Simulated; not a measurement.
# ZrSe2/ZrSe2 (1T multilayer): a band-gap study from LDA to G0W0 at the band limit, part 2 of 2

The study climbs from cheap functionals to G0W0 on ZrSe2/ZrSe2 (1T multilayer) and then asks what each convergence step is worth.

Density functionals, hybrids, G0W0, plane waves, PAW. Known limits of the many-body steps: not at the basis limit; coarse mesh for a sheet; no spin-orbit coupling.

So far. Step 4 (LDA+SOC): The gap by band count is 0.02 eV. The coupling has all but closed it or inverted the bands, so the difference from LDA may be no measure of the shift. Step 5 (HSE06): The gap stands +0.71 eV against LDA.

In doubt: masses and optical values from hybrid runs of this build are listed as unsure (step 8), which bears on the screening that GW takes from such a start.

## Step 6: G0W0, 6×6×1 mesh, 242 empty bands, screening to 36 eV

Now the one-shot GW correction: screening in the RPA, then the self-energy of the levels asked for.

This step: G0W0 on LDA, plane waves, PAW.

Input file input.yaml:

```yaml
crystal:
  lattice:
    - [3.7124920231, 0.0, 0.0]
    - [-1.8562460115, 3.2151124033, 0.0]
    - [0.0, 0.0, 41.4]
  atoms:
    - { symbol: Zr, position: [0.0, 0.0, 0.4281324749] }
    - { symbol: Se, position: [0.3333333333, 0.6666666667, 0.4661134961] }
    - { symbol: Se, position: [0.6666666667, 0.3333333333, 0.3903370596] }
    - { symbol: Zr, position: [0.0, 0.0, 0.5718675251] }
    - { symbol: Se, position: [0.3333333333, 0.6666666667, 0.6096629404] }
    - { symbol: Se, position: [0.6666666667, 0.3333333333, 0.5338865039] }
  periodic: [true, true, false]
kpoints:
  mp_grid: { grid: [6, 6, 1] }
hamiltonian:
  xc: lda
scf:
  occupations: { method: fixed }
gw:
  n_empty_bands: 242
  ecut_chi: 36
  qp_bands: [v2, c2]
  qp_kpoints: band_edges
  screening: { model: contour_deformation }
```

Run with:

```sh
dft run input.yaml --threads 4 --pin off --max-ram 17510MiB --backend cpu --events-out ev --progress --plain --runs-dir out
```

Numbers of over 12 decimals in the logs are rounded to 6 here.

What it wrote:

```text
[...]
Crystal: 6 atoms, lattice volume = 494.154 Å³
Basis set: ecut = 420 eV, 9715 PW (Γ)
Bands: 53, of which v1, the nominal top of the filled ones, is band 44 counted from 1 (43 counted from 0)
Symmetry: 12 space group operations
[...]
k-points: 7 of 36
[...]
2    45     -5.2660   -10.1280    -4.0121   -14.9861  0.7057    -4.3587    -4.4201  root
     2    46     -5.1547   -10.3662    -3.9804   -15.2046  0.7045    -4.2293    -4.2968  root
     3    43     -6.9232   -17.1130     2.1785   -15.0934  0.6955    -6.7659    -6.7643  root
     3    44     -6.6706   -17.6115     2.1868   -15.5992  0.7051    -6.4976    -6.4961  root
     3    45     -5.4692   -10.2985    -3.7995   -14.9249  0.7073    -4.5880    -4.6422  root
     3    46     -5.3364   -10.5807    -3.7844   -15.2087  0.7061    -4.4297    -4.4929  root
[key lines of the parts left out:]
SCF converged after 9 iterations
Free energy (F): -29695.836354 eV
Fermi energy:    -5.637432 eV
```

Elapsed: 1.8 min, on 4 threads of Arm Neoverse V1, shared host; peak memory 2.1 GiB; 7 min of CPU time.

Numbers from this step:

| Quantity | Value |
| --- | --- |
| bands summed | 286 |
| plane waves in the screening matrix | 227 |
| G0W0 gap on the mesh | 0.6822 eV |
| k of the valence top | 0, 0, 0 |
| k of the conduction bottom | 0, -0.5, 0 |
| starting gap on the mesh | 0.1683 eV |
| least direct G0W0 gap on the computed points | 1.613 eV |

The gap on the mesh goes from 0.17 eV to 0.68 eV, a correction of +0.51 eV. Between the two edge states, bare exchange in place of the xc potential would open the gap by 6.01 eV, and correlation takes back 5.50 eV.

## Step 7: G0W0, 6×6×1 mesh, 588 empty bands, screening to 65 eV

Bands and screening cutoff are moved together, since each hides the error of the other.

Changes to input.yaml since step 6:

```diff
@@ -19,5 +19,6 @@
   occupations: { method: fixed }
+  convergence: { dr2_threshold: 1.0e-10 }
 gw:
-  n_empty_bands: 242
-  ecut_chi: 36
+  n_empty_bands: 588
+  ecut_chi: 65.0
   qp_bands: [v2, c2]
```

What it wrote:

```text
[...]
Crystal: 6 atoms, lattice volume = 494.154 Å³
Basis set: ecut = 420 eV, 9715 PW (Γ)
Bands: 53, of which v1, the nominal top of the filled ones, is band 44 counted from 1 (43 counted from 0)
Symmetry: 12 space group operations
[...]
k-points: 7 of 36
[...]
SCF iter   1: F=—  HF=-29695.842466 eV  |F-HF|=—  |Δ(HF+E_count)|=         —  Δρ=2.56e-3  dr2=3.02e-2  ethr=1.77e-3  ⟨swp⟩=5.9  Hψ=1362  notcnv=0  defer=46
[...]
SCF iter  11: F=-29695.836354 eV  HF=-29695.836354 eV  |F-HF|=7.13e-10  |Δ(HF+E_count)|=  3.27e-11  Δρ=5.62e-8  dr2=3.26e-11  ethr=1.00e-12  ⟨swp⟩=20.7  Hψ=1883  notcnv=0
SCF 1 converged in 11 iterations: F = -29695.836354 eV  dr2 = 3.26e-11
[...]
G₀W₀ screening: q 1/7
[... further progress lines ...]
SCF converged after 11 iterations
Free energy (F): -29695.836354 eV
[...]
Internal energy: -29695.836354 eV  (E = F + TS)
E sigma→0 (E₀):  -29695.836354 eV
Fermi energy:    -5.637556 eV
[...]
--- Band table (eV; the first three rows and the last of 7) ---
  k-point 0: bands = [... 40 lower, -5.7850, -5.7850, -5.6376, -5.6376, -4.6842, -4.6842, -4.6614, -4.6614, ... 5 higher]
  k-point 1: bands = [... 40 lower, -6.7749, -6.5323, -6.3598, -6.1211, -4.7426, -4.7244, -3.8701, -3.8408, ... 5 higher]
  k-point 2: bands = [... 40 lower, -7.3191, -6.9492, -6.7314, -6.6583, -5.2662, -5.1549, -3.2720, -3.1998, ... 5 higher]
  k-point 6: bands = [... 40 lower, -8.0487, -7.8456, -7.8456, -7.5993, -3.8723, -3.8371, -3.4486, -3.4486, ... 5 higher]
[...]
0    43     -5.6376   -17.5723     1.3919   -16.1854  0.7094    -5.6326    -5.6326  root
     0    44     -5.6376   -17.5723     1.3919   -16.1854  0.7094    -5.6326    -5.6326  root
     0    45     -4.6842   -10.6585    -4.8590   -16.2638  0.6902    -3.8917    -3.9379  root
     0    46     -4.6842   -10.6585    -4.8590   -16.2638  0.6902    -3.8917    -3.9379  root
     1    43     -6.3598   -16.8406     1.1407   -15.7374  0.7003    -6.3224    -6.3223  root
     1    44     -6.1211   -17.0313     1.5909   -15.4120  0.7010    -6.1496    -6.1495  root
     1    45     -4.7426   -10.4129    -4.6195   -15.7186  0.6918    -4.0192    -4.0563  root
     1    46     -4.7244   -10.5384    -4.5726   -15.8021  0.6930    -3.9954    -4.0333  root
     2    43     -6.7314   -17.2930     1.6732   -15.5638  0.6959    -6.7876    -6.7873  root
     2    44     -6.6583   -17.2246     1.8262   -15.3421  0.6919    -6.7146    -6.7147  root
     2    45     -5.2662   -10.1280    -4.2297   -14.9861  0.7002    -4.6107    -4.6378  root
     2    46     -5.1549   -10.3662    -4.1984   -15.2046  0.6986    -4.4857    -4.5149  root
     3    43     -6.9233   -17.1130     1.9249   -15.0934  0.6883    -7.0187    -7.0180  root
     3    44     -6.6708   -17.6115     1.9102   -15.5992  0.6982    -6.7733    -6.7728  root
     3    45     -5.4693   -10.2985    -4.0165   -14.9249  0.7016    -4.8351    -4.8593  root
     3    46     -5.3366   -10.5807    -4.0022   -15.2087  0.7002    -4.6835    -4.7108  root
```

Wall time 7.9 min (4 threads); peak memory 4.8 GiB.

Numbers from this step:

```
bands summed                                 : 632
plane waves in the screening matrix          : 625
q-points in the mesh                         : 36
G0W0 gap on the mesh                         : 0.7732 eV
k of the valence top                         : 0, 0, 0
k of the conduction bottom                   : 0, -0.5, 0
starting gap on the mesh                     : 0.1683 eV
Z at the valence top                         : 0.7094
Z at the conduction bottom                   : 0.7016
least direct G0W0 gap on the computed points : 1.695 eV
```

Against the run with 6×6×1 mesh, 242 empty bands, screening to 36 eV, the gap moves by +0.09 eV.

Limits: finite bands, cutoff and mesh; coarse mesh for a sheet; no spin-orbit coupling. v1 is the top filled band, c1 the lowest empty one. Levels before and after the correction, in eV, zero at the valence-band top of each column:

```
           conduction bottom  valence top
Kohn-Sham               0.17         0.00
     G0W0               0.77         0.00
```

```
                   level  occupation  energy (eV)
Kohn-Sham        Γ v2-v1           2        0.000
Kohn-Sham        Γ c1-c2           0        0.953
Kohn-Sham  (0 -0.5 0) v2           2       -1.286
Kohn-Sham  (0 -0.5 0) v1           2       -1.033
Kohn-Sham  (0 -0.5 0) c1           0        0.168
Kohn-Sham  (0 -0.5 0) c2           0        0.301
     G0W0        Γ v2-v1           2        0.000
     G0W0        Γ c1-c2           0        1.695
     G0W0  (0 -0.5 0) v2           2       -1.385
     G0W0  (0 -0.5 0) v1           2       -1.140
     G0W0  (0 -0.5 0) c1           0        0.773
     G0W0  (0 -0.5 0) c2           0        0.922
```

How the two edges are built up, in eV (the quasiparticle level is the starting level plus Σx plus Σc less Vxc):

```
      run               edge  start      Σx     Σc     Vxc     Z     QP
286 bands        valence top  -5.64  -17.57   1.70  -16.19  0.72  -5.32
286 bands  conduction bottom  -5.47  -10.30  -3.80  -14.92  0.71  -4.64
632 bands        valence top  -5.64  -17.57   1.39  -16.19  0.71  -5.63
632 bands  conduction bottom  -5.47  -10.30  -4.02  -14.92  0.70  -4.86
```

## Step 8: G0W0@HSE06, 6×6×1 mesh, 273 empty bands, screening to 39 eV

The same correction from a different start measures what one shot leaves open. Bands and cutoff are not those of the step before, so part of the change comes from them.

This step: G0W0 on HSE06, plane waves, PAW.

Changes to input.yaml since step 7:

```diff
@@ -16,9 +16,8 @@
 hamiltonian:
-  xc: lda
+  xc: hse06
 scf:
   occupations: { method: fixed }
-  convergence: { dr2_threshold: 1.0e-10 }
 gw:
-  n_empty_bands: 588
-  ecut_chi: 65.0
+  n_empty_bands: 273
+  ecut_chi: 39
   qp_bands: [v2, c2]
```

What it wrote:

```text
[...]
Crystal: 6 atoms, lattice volume = 494.154 Å³
Basis set: ecut = 420 eV, 9715 PW (Γ)
Bands: 53, of which v1, the nominal top of the filled ones, is band 44 counted from 1 (43 counted from 0)
Symmetry: 12 space group operations
[...]
k-points: 7 of 36
[...]
SCF iter   1: F=—  HF=-30251.897922 eV  |F-HF|=—  |Δ(HF+E_count)|=         —  Δρ=1.09e-3  dr2=3.93e-2  ethr=1.77e-3  ⟨swp⟩=7.7  Hψ=1582  notcnv=0
[...]
1    45     -4.2537    -9.9616    -4.0520   -14.5811  0.7502    -3.6760    -3.6863  root
     1    46     -4.2464   -10.0451    -4.0138   -14.6378  0.7513    -3.6569    -3.6675  root
[...]
3    43     -7.3918   -17.2253     2.0723   -15.3916  0.7500    -7.1549    -7.1532  root
     3    44     -7.1508   -17.6457     2.0718   -15.8275  0.7573    -6.8987    -6.8972  root
     3    45     -5.0742    -9.7338    -3.6043   -13.8682  0.7591    -4.5363    -4.5441  root
     3    46     -4.9472    -9.9861    -3.5695   -14.1137  0.7584    -4.3801    -4.3891  root
[key lines of the parts left out:]
Free energy (F): -30263.167430 eV
Fermi energy:    -5.956846 eV
```

Wall time 12 min (4 threads); peak memory 9.9 GiB; 44 min of CPU time.

This step gave:

| Item | Value |
| --- | --- |
| bands summed | 317 |
| plane waves in the screening matrix | 241 |
| G0W0 gap on the mesh | 1.101 eV |
| k of the valence top | 0, 0, 0 |
| k of the conduction bottom | 0, -0.5, 0 |
| starting gap on the mesh | 0.8827 eV |
| least direct G0W0 gap on the computed points | 2.070 eV |

Against the run with 6×6×1 mesh, 588 empty bands, screening to 65 eV on LDA, the gap moves by +0.33 eV, while the start moved by +0.71 eV.

## Step 9: The ladder

Times are wall times on 4 threads of Arm Neoverse V1, shared host, good to a factor of about two. G0W0 rows are gaps on the mesh, lowered by the amount that the mesh misses the start's edges, a rough step that assumes the same correction there.

```
                       level  gap (eV)  least direct gap (eV)     time
                         LDA      0.17                   0.95    7.8 s
                     LDA+SOC      0.02                   0.80     42 s
                       HSE06      0.88                   1.77  2.8 min
  G0W0@LDA (242 empty bands)      0.68                      -  1.8 min
  G0W0@LDA (588 empty bands)      0.77                      -  7.9 min
G0W0@HSE06 (273 empty bands)      1.10                      -   12 min
```

## Step 10: Adding up the best estimate

```
                                                                   term      eV  running total (eV)
                                             G0W0 on the mesh, top rung   0.773               0.773
to the limit, by a line in one over the bands through the two top rungs  +0.075               0.849
                                            spin-orbit change, from LDA  −0.153               0.695
```

## Step 11: What came out

| Item | Value |
| --- | --- |
| LDA gap | 0.17 eV, indirect |
| HSE06 | 0.88 eV |
| G0W0, top rung on the mesh | 0.77 eV |
| best estimate, G0W0@LDA with spin-orbit change | 0.70 eV |
| GW settings of the top rung | 6×6×1 mesh, 588 empty bands, screening to 65 eV |
| known limits | one-shot GW, static lattice; one k mesh, untested; coarse mesh for a sheet |

**Reading.** The best estimate for G0W0@LDA is 0.70 eV, indirect by LDA+SOC, against 0.02 eV at the start (both with spin-orbit coupling). The limit rests on the two highest rungs, unchecked by another pair. Among the functionals HSE06 comes nearest: +0.03 eV from the estimate without its spin-orbit term (0.85 eV). All runs took 25 min, 84 % of it in G0W0. The mesh in the plane is coarse for a sheet; gap and any exciton binding can still move on denser ones.

[Paths, hosts, dates, memory and timing lines, banners, echoed tables and standing remarks are left out of the program output.]

[Logs are printed without paths, hosts, clocks, repeated set-up lines and the standing remarks that a program may print on its own settings, such as how far it seeks lower states.]

[Runs of the session that timed out or met a known fault of the program may be left out.]

[Cells called generated may have been cut or substituted from an entry of the Crystallography Open Database or the Materials Project.]

[Hosts, paths, dates, database ids (printed as entryN), source tags and the programs' standing remarks are cut or masked in the printed files.]
